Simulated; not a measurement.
# OCH3 on Zr(0001), fcc start, 2x2 cell: work function, bands and core levels, part 5 of 5

What would XPS and UPS show for OCH3 on Zr(0001), fcc start, 2x2 cell?

DFT, PBE, plane-wave PAW, default files, scalar-relativistic.

So far, work function, upper face (eV): step 2 (the clean face) 4.16; step 3 (relaxation) 3.00; step 4 (layer-resolved bands, DOS and potential) 3.00.

## Step 6: Z+1 stand-in on atom 9

System of this step: Zr15NbH3CO. The cell holds 21 atoms: 3 H, 1 C, 1 O, 15 Zr and 1 Nb. Cell: a = 6.460 Å, b = 6.460 Å, c = 25.705 Å, α = 90.0°, β = 90.0°, γ = 60.0°. It derives from Zr. Regions: ad, 5 atoms (3 H, 1 C and 1 O); L1, 4 atoms (3 Zr and 1 Nb); L2, 4 atoms (4 Zr); L3, 4 atoms (4 Zr); rest, 4 atoms (4 Zr). Vacuum lies along c.

The same swap on atom 9.

Input file input.yaml:

```yaml
crystal:
  lattice:
    - [6.46, 0.0, 0.0]
    - [3.23, 5.5945241084, 0.0]
    - [0.0, 0.0, 25.705]
  atoms:
    - { symbol: H, position: [0.3514156433, 0.0876674342, 0.7121057093] }
    - { symbol: H, position: [0.0608881403, 0.3514317287, 0.7120979248] }
    - { symbol: H, position: [0.087652196, 0.0609033341, 0.7120925962] }
    - { symbol: C, position: [0.1666634844, 0.1666653227, 0.6977682843] }
    - { symbol: O, position: [0.1667064775, 0.1666596021, 0.6415239757] }
    - { symbol: Zr, position: [-0.0014344162, -0.0015985171, 0.5925058555] }
    - { symbol: Zr, position: [0.5030399021, -0.0014369231, 0.5925104444] }
    - { symbol: Zr, position: [-0.0016000793, 0.503030251, 0.5925074672] }
    - { symbol: Nb, position: [0.5000285433, 0.499996545, 0.5879796302] }
    - { symbol: Zr, position: [0.837439718, 0.3311939582, 0.4965035724] }
    - { symbol: Zr, position: [0.3312148269, 0.3313833514, 0.4965070975] }
    - { symbol: Zr, position: [0.8333499889, 0.8333298872, 0.4955261728] }
    - { symbol: Zr, position: [0.3313898551, 0.8374177733, 0.4965057988] }
    - { symbol: Zr, position: [0.0, 0.0, 0.392336121] }
    - { symbol: Zr, position: [0.5, 0.0, 0.392336121] }
    - { symbol: Zr, position: [0.0, 0.5, 0.392336121] }
    - { symbol: Zr, position: [0.5, 0.5, 0.392336121] }
    - { symbol: Zr, position: [0.833333333, 0.333333333, 0.291772029] }
    - { symbol: Zr, position: [0.333333333, 0.333333333, 0.291772029] }
    - { symbol: Zr, position: [0.833333333, 0.833333333, 0.291772029] }
    - { symbol: Zr, position: [0.333333333, 0.833333333, 0.291772029] }
kpoints:
  mp_grid: { grid: [6, 6, 1] }
scf:
  occupations: { method: fermi_dirac, width: 0.05 }
  n_extra_bands: 18
hamiltonian:
  xc: pbe
  pseudopotentials: { kind: paw }
output:
  forces: true
  write_potential: true
  volumetric_format: []
efield:
  axis: 3
  dipole_correction: true
```

Launch:

```
dft run input.yaml --threads 8 --pin off --max-ram 20480MiB --backend cpu --events-out ev --progress --plain --runs-dir out
```

Numbers of over 12 decimals in the logs are rounded to 6 here.

What it wrote:

```text
[...]
Crystal: 21 atoms, lattice volume = 928.995 Å³
Basis set: ecut = 420 eV, 18133 PW (Γ), exchange–correlation on 90×90×360 points (8 copies of the dense FFT grid, shifted against one another)
Bands: 121, of which v1, the nominal top of the filled ones, is band 103 counted from 1 (102 counted from 0)
Symmetry: 1 space group operations
[...]
k-point 0: bands = [... 99 lower, 3.8257, 4.0603, 4.3408, 4.4239, 4.4347, 4.4348, 4.5183, 4.5184, ... 14 higher]
  k-point 1: bands = [... 99 lower, 3.8271, 4.0152, 4.1293, 4.1769, 4.2276, 4.2446, 4.3686, 4.4328, ... 14 higher]
  k-point 2: bands = [... 99 lower, 3.6560, 3.7542, 3.8256, 3.8283, 3.8917, 3.9377, 4.0195, 4.0950, ... 14 higher]
  k-point 19: bands = [... 99 lower, 3.4199, 3.4772, 3.5229, 3.5884, 3.6458, 3.7604, 3.8119, 3.8640, ... 14 higher]
[key lines of the parts left out:]
SCF converged after 9 iterations
Free energy (F): -68170.134634 eV
Fermi energy:    3.819558 eV
Dipole field:    D = 0.045946 V/Å  (p = 0.235884 e·Å, saw-weighted, corrected)
Work function:   Φ+ = 3.0264 eV   Φ− = 4.2071 eV
```

The job ended after 43 s (8 threads of Arm Neoverse V2, shared host; peak memory 4.9 GiB).

This step gave:

```yaml
free_energy: -68170.1346 eV
energy_at_zero_smearing: -68170.0181 eV
smearing_term_ts: 0.2330 eV
fermi_energy: 3.820 eV
```

## Step 7: Z+1 stand-in on atom 14

System of this step: Zr15NbH3CO. The cell holds 21 atoms: 3 H, 1 C, 1 O, 15 Zr and 1 Nb. Cell: a = 6.460 Å, b = 6.460 Å, c = 25.705 Å, α = 90.0°, β = 90.0°, γ = 60.0°. It derives from Zr. Regions: ad, 5 atoms (3 H, 1 C and 1 O); L1, 4 atoms (4 Zr); L2, 4 atoms (4 Zr); L3, 4 atoms (1 Nb and 3 Zr); rest, 4 atoms (4 Zr). Vacuum lies along c.

The same swap on atom 14.

Changes to input.yaml since step 6:

```diff
@@ -14,3 +14,3 @@
     - { symbol: Zr, position: [-0.0016000793, 0.503030251, 0.5925074672] }
-    - { symbol: Nb, position: [0.5000285433, 0.499996545, 0.5879796302] }
+    - { symbol: Zr, position: [0.5000285433, 0.499996545, 0.5879796302] }
     - { symbol: Zr, position: [0.837439718, 0.3311939582, 0.4965035724] }
@@ -19,3 +19,3 @@
     - { symbol: Zr, position: [0.3313898551, 0.8374177733, 0.4965057988] }
-    - { symbol: Zr, position: [0.0, 0.0, 0.392336121] }
+    - { symbol: Nb, position: [0.0, 0.0, 0.392336121] }
     - { symbol: Zr, position: [0.5, 0.0, 0.392336121] }
```

What it wrote:

```text
[...]
Crystal: 21 atoms, lattice volume = 928.995 Å³
Basis set: ecut = 420 eV, 18133 PW (Γ), exchange–correlation on 90×90×360 points (8 copies of the dense FFT grid, shifted against one another)
Bands: 121, of which v1, the nominal top of the filled ones, is band 103 counted from 1 (102 counted from 0)
Symmetry: 1 space group operations
[...]
k-point 0: bands = [... 99 lower, 3.8928, 4.0306, 4.2307, 4.4283, 4.4639, 4.4968, 4.5460, 4.5573, ... 14 higher]
  k-point 1: bands = [... 99 lower, 3.8876, 3.9878, 4.0811, 4.1706, 4.2311, 4.2743, 4.3930, 4.4415, ... 14 higher]
  k-point 2: bands = [... 99 lower, 3.6837, 3.7429, 3.8026, 3.8651, 3.9039, 3.9247, 4.0478, 4.1272, ... 14 higher]
  k-point 19: bands = [... 99 lower, 3.4734, 3.4865, 3.5371, 3.6311, 3.6640, 3.7482, 3.8533, 3.9360, ... 14 higher]
[key lines of the parts left out:]
SCF converged after 9 iterations
Free energy (F): -68170.198320 eV
Fermi energy:    3.838951 eV
Dipole field:    D = 0.044958 V/Å  (p = 0.230812 e·Å, saw-weighted, corrected)
Work function:   Φ+ = 3.0134 eV   Φ− = 4.1688 eV
```

The job ended after 45 s (8 threads; peak memory 4.9 GiB; 5.9 min of CPU time).

This step gave:

```
free energy             : -68170.1983 eV
energy at zero smearing : -68170.0821 eV
smearing term TS        : 0.2324 eV
Fermi energy            : 3.839 eV
```

## Step 8: Shifts from the Z+1 runs

An atom with a screened core hole acts like the next element, so the difference of two such total energies is the shift between the two sites; positive is more bound. Shifts count from the last listed atom of each element.

| atom | region | replaced by | shell meant | free energy (eV) | shift (eV) |
| --- | --- | --- | --- | --- | --- |
| Zr7 | layer 1 | Nb | 3d | -68169.956 | +0.24 |
| Zr9 | layer 1 | Nb | 3d | -68170.135 | +0.06 |
| Zr14 | layer 3 | Nb | 3d | -68170.198 | +0.00 |

The stand-in's nearest image is 6.5 Å away. The method gives no absolute levels and the same shift for every shell of an atom.

## Step 9: Results

```json
{
  "work function": "3.00 eV (other face 4.20 eV)",
  "change from the clean face": "-1.15 eV",
  "Zr 4d centre of the filled part above −10 eV, from the plotted curve, layer 1": "-1.42 eV",
  "Zr 4d centre of the filled part above −10 eV, from the plotted curve, layer 3": "-1.36 eV",
  "Zr core shifts among the listed atoms, from the last listed one": "+0.00 to +0.24 eV"
}
```

**Reading.** The Fermi level of OCH3 on Zr(0001), fcc start, 2x2 cell lies 3.00 eV (other face 4.20 eV) below the vacuum, a change of -1.15 eV from the clean face. Only the strongest levels a point were stored, too few to count surface states. After relaxation O5 stands 1.29 Å above the top layer, bonded to 3 Zr atoms at 2.26 Å. The bare lower face differs from the lower face of the clean 1×1 slab by 0.02 eV, a measure of the error from mesh and slab. Core shifts by the Z+1 route: Zr +0.00 to +0.24 eV. Among the sites run, the most bound Zr 3d level is that of Zr7 (layer 1), bonded to 9 Zr and 1 O; the least bound, 0.24 eV shallower, that of Zr14 (layer 3), bonded to 12 Zr. At 21.2 eV the valence spectrum has its highest listed peaks within 10.8 eV at 0.8 eV (Zr 4d), 1.9 eV (Zr 4d), 4.9 eV (mixed, O 2p leading) and 8.3 eV (mixed, C 2p leading). At 1486.7 eV the valence spectrum has its highest listed peaks within 13 eV at 0.8 eV (Zr 4d) and 1.9 eV (Zr 4d), and the deeper Zr 4p line at 26.8 eV is higher still (without the spin–orbit splitting that a measurement shows). The shell named is the one with most of the intensity, cross sections included, not always the one with most states there. The run has no spin polarisation and ends without a clear gap; with its odd electron count, a magnetic or distorted insulating state may lie lower. The slab's own atoms span 7.7 Å, so bulk bands appear as a few quantum-well levels, and states of the two faces can mix. The program warns of density or levels in the vacuum in some of these runs, so vacuum levels and energy differences can be a little off.

[Logs are printed without paths, hosts, clocks, repeated set-up lines and the standing remarks that a program may print on its own settings, such as how far it seeks lower states.]

[Hosts, paths, dates, database ids (printed as entryN), source tags and the programs' standing remarks are cut or masked in the printed files.]

[Maps of the electrostatic potential energy from the program leave out the sawtooth potential of an applied field or a dipole correction, so their vacuum need not be flat; work functions include it.]
